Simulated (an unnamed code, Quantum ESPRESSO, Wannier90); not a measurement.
# straight Pt chain, spacing 2.40 Å: Wannier functions and conductance, part 5 of 6

Aim: a Wannier model and the conductance steps that follow from it, for this wire: straight Pt chain, spacing 2.40 Å.

Quantum ESPRESSO 7.5 and Wannier90 3.1.0; plane-wave DFT, PBE, GBRV ultrasoft pseudopotentials; cross-check by the unnamed code with PAW datasets.

So far. Step 9 (Localisation, bands and conductance): Disentanglement stopped at its cap on iterations, so these spreads are not final. Step 9 (Localisation, bands and conductance): At least 1 of the functions sits far from every atom, off the bonds: the outer window has let in states of the vacuum, so the basis is not the atomic one that was projected.

### 12. Wannier functions and transport, with dist_cutoff = 2.88

Level of this step: maximally localised Wannier functions and ballistic conductance; plane-wave DFT, PBE, GBRV ultrasoft pseudopotentials (Wannier90).

How much does a setting matter? One run is repeated with a change.

wan_w.win reads:

```
num_wann = 9
num_bands = 37
num_iter = 200
num_print_cycles = 20
conv_tol = 1e-8
conv_window = 5
guiding_centres = true
dis_num_iter = 1500
dis_conv_tol = 1e-8
dis_win_min = -14.4027
dis_win_max = 16.5973
dis_froz_max = -1.9027
search_shells = 120
fermi_energy = -3.4027

transport = true
transport_mode = bulk
one_dim_axis = z
dist_cutoff = 2.88
dist_cutoff_mode = one_dim
tran_win_min = -4.0
tran_win_max = 2.0
tran_energy_step = 0.02

bands_plot = true
bands_num_points = 96
begin kpoint_path
G 0.0 0.0 0.0 Z 0.0 0.0 0.5
end kpoint_path

begin projections
Pt:s;p;d
end projections

begin unit_cell_cart
ang
  8.0000000000 0.0000000000 0.0000000000
  0.0000000000 8.0000000000 0.0000000000
  0.0000000000 0.0000000000 2.4000000000
end unit_cell_cart

begin atoms_frac
  Pt 0.0000000000 0.0000000000 0.0000000000
end atoms_frac

mp_grid = 1 1 16
begin kpoints
  0.0 0.0 0.0000000000
  0.0 0.0 0.0625000000
  0.0 0.0 0.1250000000
  0.0 0.0 0.1875000000
  0.0 0.0 0.2500000000
  0.0 0.0 0.3125000000
  0.0 0.0 0.3750000000
  0.0 0.0 0.4375000000
  0.0 0.0 0.5000000000
  0.0 0.0 0.5625000000
  0.0 0.0 0.6250000000
  0.0 0.0 0.6875000000
  0.0 0.0 0.7500000000
  0.0 0.0 0.8125000000
  0.0 0.0 0.8750000000
  0.0 0.0 0.9375000000
end kpoints
```

Launch:

```
$ OMP_NUM_THREADS=1 wannier90.x wan_w > wan_w.run.log
```

Log:

```text
[banner, memory and clock lines left out]
+---------------------------------------------------+
             |                                                   |
             |                   WANNIER90                       |
             |                                                   |
             +---------------------------------------------------+
             |                                                   |
             |        Welcome to the Maximally-Localized         |
             |        Generalized Wannier Functions code         |
             |                             |
             |                                                   |
             |                                                   |
             |  Wannier90 Developer Group:                       |
             |    Giovanni Pizzi    (EPFL)                       |
             |    Valerio Vitale    (Cambridge)                  |
             |    David Vanderbilt  (Rutgers University)         |
             |    Nicola Marzari    (EPFL)                       |
             |    Ivo Souza         (Universidad del Pais Vasco) |
             |    Arash A. Mostofi  (Imperial College London)    |
             |    Jonathan R. Yates (University of Oxford)       |
             |                                                   |
             |  For the full list of Wannier90 3.x authors,      |
             |  please check the code documentation and the      |
             |  README on the GitHub page of the code            |
             |                                                   |
             |                                                   |
             |                                                   |
             |  [ref] "Wannier90 as a community code:            |
             |        new features and applications",            |
             |        165902 (2020).                             |
             |            |
             |                                                   |
             |  in any publications arising from the use of      |
             |                                                   |
             |  [ref] "Maximally Localized Generalised Wannier   |
             |         Functions for Composite Energy Bands"     |
             |         N. Marzari and D. Vanderbilt              |
             |         Phys. Rev. B 56 12847 (1997)              |
             |                                                   |
             |  [ref] "Maximally Localized Wannier Functions     |
             |         for Entangled Energy Bands"               |
             |         I. Souza, N. Marzari and D. Vanderbilt    |
             |         Phys. Rev. B 65 035109 (2001)             |
             |                                                   |
             |                                                   |
             | Copyright (c) 1996-2020                           |
             |        The Wannier90 Developer Group and          |
             |        individual contributors                    |
             |                                                   |
             |      Release: 3.1.0        5th March    2020      |
             |                                                   |
             | This program is free software; you can            |
             | redistribute it and/or modify it under the terms  |
             | of the GNU General Public License as published by |
             | the Free Software Foundation; either version 2 of |
             | the License, or (at your option) any later version|
             |                                                   |
             | This program is distributed in the hope that it   |
             | will be useful, but WITHOUT ANY WARRANTY; without |
             | even the implied warranty of MERCHANTABILITY or   |
             | FITNESS FOR A PARTICULAR PURPOSE. See the GNU     |
             | General Public License for more details.          |
             |                                                   |
             | You should have received a copy of the GNU General|
             | Public License along with this program; if not,   |
             | write to the Free Software Foundation, Inc.,      |
             | 675 Mass Ave, Cambridge, MA 02139, USA.           |
             |                                                   |
             +---------------------------------------------------+
             +---------------------------------------------------+

 ******************************************************************************
 * -> Using CODATA 2006 constant values                                       *
 *    (                      *
 * -> Using Bohr value from CODATA                                            *
 ******************************************************************************

 Running in serial (with parallel executable)

                                    ------
                                    SYSTEM
                                    ------

                              Lattice Vectors (Ang)
                    a_1     8.000000   0.000000   0.000000
                    a_2     0.000000   8.000000   0.000000
                    a_3     0.000000   0.000000   2.400000

                   Unit Cell Volume:     153.60000  (Ang^3)

                        Reciprocal-Space Vectors (Ang^-1)
                    b_1     0.785398   0.000000   0.000000
                    b_2     0.000000   0.785398   0.000000
                    b_3     0.000000   0.000000   2.617994

 *----------------------------------------------------------------------------*
 |   Site       Fractional Coordinate          Cartesian Coordinate (Ang)     |
 +----------------------------------------------------------------------------+
 | Pt   1   0.00000   0.00000   0.00000   |    0.00000   0.00000   0.00000    |
 *----------------------------------------------------------------------------*
                                ------------
                                K-POINT GRID
                                ------------

             Grid size =  1 x  1 x 16      Total points =   16

 *---------------------------------- MAIN ------------------------------------*
 |  Number of Wannier Functions               :                 9             |
 |  Number of Objective Wannier Functions     :                 9             |
 |  Number of input Bloch states              :                37             |
 |  Output verbosity (1=low, 5=high)          :                 1             |
[...]
Sum of centres and spreads (  0.045367,  1.376324,  3.599605 )    12.12465572

     40    -0.685E-02     0.2457151056       12.1246557167       4.50  <-- CONV
        O_D=      0.0977736 O_OD=      2.4568326 O_TOT=     12.1246557 <-- SPRD
 Delta: O_D=  0.1335404E-02 O_OD= -0.8183123E-02 O_TOT= -0.6847719E-02 <-- DLTA
 Cycle:     60
[...]
Sum of centres and spreads (  0.060822,  1.379687,  3.600277 )    11.92862795

     60    -0.567E-02     0.2442488569       11.9286279486       4.53  <-- CONV
        O_D=      0.0967960 O_OD=      2.2617824 O_TOT=     11.9286279 <-- SPRD
 Delta: O_D=  0.4076634E-03 O_OD= -0.6077659E-02 O_TOT= -0.5669996E-02 <-- DLTA
 Cycle:     80
[...]
Sum of centres and spreads (  0.102927,  1.386646,  3.599845 )    11.85479171

     80    -0.272E-02     0.1689800469       11.8547917069       4.55  <-- CONV
        O_D=      0.0963330 O_OD=      2.1884092 O_TOT=     11.8547917 <-- SPRD
 Delta: O_D= -0.2445088E-03 O_OD= -0.2479600E-02 O_TOT= -0.2724108E-02 <-- DLTA
 Cycle:    100
[...]
Sum of centres and spreads (  0.133146,  1.390899,  3.599825 )    11.80882992

    100    -0.217E-02     0.1404012059       11.8088299151       4.58  <-- CONV
        O_D=      0.0951471 O_OD=      2.1436332 O_TOT=     11.8088299 <-- SPRD
 Delta: O_D=  0.7997163E-03 O_OD= -0.2973104E-02 O_TOT= -0.2173387E-02 <-- DLTA

 Writing checkpoint file wan_w.chk... done

 Cycle:    120
[...]
Sum of centres and spreads (  0.161273,  1.392373,  3.599991 )    11.76114647

    120    -0.171E-02     0.1353798203       11.7611464707       4.60  <-- CONV
        O_D=      0.0931022 O_OD=      2.0979947 O_TOT=     11.7611465 <-- SPRD
 Delta: O_D=  0.1246740E-03 O_OD= -0.1830921E-02 O_TOT= -0.1706247E-02 <-- DLTA
 Cycle:    140
[...]
Sum of centres and spreads (  0.179141,  1.396654,  3.599904 )    11.72775006

    140    -0.140E-02     0.1180544779       11.7277500606       4.63  <-- CONV
        O_D=      0.0938281 O_OD=      2.0638724 O_TOT=     11.7277501 <-- SPRD
 Delta: O_D= -0.1867002E-03 O_OD= -0.1213937E-02 O_TOT= -0.1400637E-02 <-- DLTA
 Cycle:    160
[...]
Sum of centres and spreads (  0.189739,  1.397457,  3.599905 )    11.71145061

    160    -0.528E-03     0.0708452079       11.7114506105       4.65  <-- CONV
        O_D=      0.0934313 O_OD=      2.0479698 O_TOT=     11.7114506 <-- SPRD
 Delta: O_D=  0.2866270E-03 O_OD= -0.8149881E-03 O_TOT= -0.5283611E-03 <-- DLTA
 Cycle:    180
[...]
Sum of centres and spreads (  0.195485,  1.396894,  3.599923 )    11.70451335

    180    -0.161E-03     0.0421197612       11.7045133510       4.67  <-- CONV
        O_D=      0.0927678 O_OD=      2.0416961 O_TOT=     11.7045134 <-- SPRD
 Delta: O_D= -0.1485536E-05 O_OD= -0.1592083E-03 O_TOT= -0.1606939E-03 <-- DLTA
 Cycle:    200
[...]
Sum of centres and spreads (  0.198105,  1.397617,  3.599914 )    11.70180588

    200    -0.967E-04     0.0309017584       11.7018058774       4.70  <-- CONV
        O_D=      0.0930126 O_OD=      2.0387438 O_TOT=     11.7018059 <-- SPRD
 Delta: O_D= -0.7172589E-04 O_OD= -0.2496977E-04 O_TOT= -0.9669567E-04 <-- DLTA

 Writing checkpoint file wan_w.chk... done

 Final State
[...]
WF centre and spread    2  (  0.279596,  2.038993,  4.799881 )     2.07282833
  WF centre and spread    3  ( -0.839298, -0.044217, -0.000062 )     1.41599885
  WF centre and spread    4  (  0.019052, -1.068260, -0.000365 )     1.56380708
  WF centre and spread    5  (  0.028669,  0.162297, -0.003523 )     1.01158766
  WF centre and spread    6  ( -0.013660,  0.000557,  0.000352 )     0.84139960
  WF centre and spread    7  (  0.002282, -0.053829,  0.004074 )     0.88271239
  WF centre and spread    8  (  0.710633, -0.052346, -0.000305 )     1.33360737
  WF centre and spread    9  ( -0.060752,  0.065515, -0.000042 )     0.88544089
  Sum of centres and spreads (  0.198105,  1.397617,  3.599914 )    11.70180588

         Spreads (Ang^2)       Omega I      =     9.570049531
        ================       Omega D      =     0.093012563
                               Omega OD     =     2.038743784
    Final Spread (Ang^2)       Omega Total  =    11.701805877

 Writing checkpoint file wan_w.chk... done

 *---------------------------------------------------------------------------*
 |                               PLOTTING                                    |
 *---------------------------------------------------------------------------*

 Translated centres
    translation centre in fractional coordinate:  0.000000  0.000000  0.000000
  WF centre     1  (  0.071585,  0.348908,  1.199904 )
  WF centre     2  (  0.279596,  2.038993, -0.000119 )
  WF centre     3  ( -0.839298, -0.044217, -0.000062 )
  WF centre     4  (  0.019052, -1.068260, -0.000365 )
  WF centre     5  (  0.028669,  0.162297, -0.003523 )
  WF centre     6  ( -0.013660,  0.000557,  0.000352 )
  WF centre     7  (  0.002282, -0.053829,  0.004074 )
  WF centre     8  (  0.710633, -0.052346, -0.000305 )
  WF centre     9  ( -0.060752,  0.065515, -0.000042 )

 Calculating interpolated band-structure

 *---------------------------------------------------------------------------*
 |                              TRANSPORT                                    |
 *---------------------------------------------------------------------------*

 Calculation of Quantum Conductance and DoS: bulk mode

 Maximum imaginary part of the real-space Hamiltonian:     0.012975

     Maximum real part of the real-space Hamiltonian at each lattice point
            Lattice point R           Max |H_ij(R)|
                  -9                     0.000000
                  -8                     0.000000
                  -7                     0.000000
                  -6                     0.000000
                  -5                     0.000000
                  -4                     0.000000
                  -3                     0.000000
                  -2                     0.000000
                  -1                     2.346892
                   0                     4.946452
                   1                     2.346892
                   2                     0.000000
                   3                     0.000000
                   4                     0.000000
                   5                     0.000000
                   6                     0.000000
                   7                     0.000000
                   8                     0.000000
                   9                     0.000000

 Number of unit cells inside the principal layer:     1
 Number of Wannier Functions inside the principal layer:     9

 Calculating quantum conductance and density of states... done

 All done: wannier90 exiting
[key lines of the parts left out:]
|  Fermi energy (eV)                         :            -3.403             |
```

The changed values were drawn from a wide range, not chosen for quality; the comparison shows what they did here together.

The total spread is 11.7 against 11.7 Å². Between −2 and 1.5 eV the channel count differs from the first run's at 17 % of the energies, and at the Fermi level it is 4 against 4. Spreads don't depend on this cutoff; only the transport does.

(Continued in part 6 of 6.)

[Logs are printed without paths, hosts, clocks, repeated set-up lines and the standing remarks that a program may print on its own settings, such as how far it seeks lower states.]

[Hosts, paths, dates, database ids (printed as entryN), source tags and the programs' standing remarks are cut or masked in the printed files.]

[Maps of the electrostatic potential energy from the unnamed code leave out the sawtooth potential of an applied field or a dipole correction, so their vacuum need not be flat; planar profiles and work functions include it.]
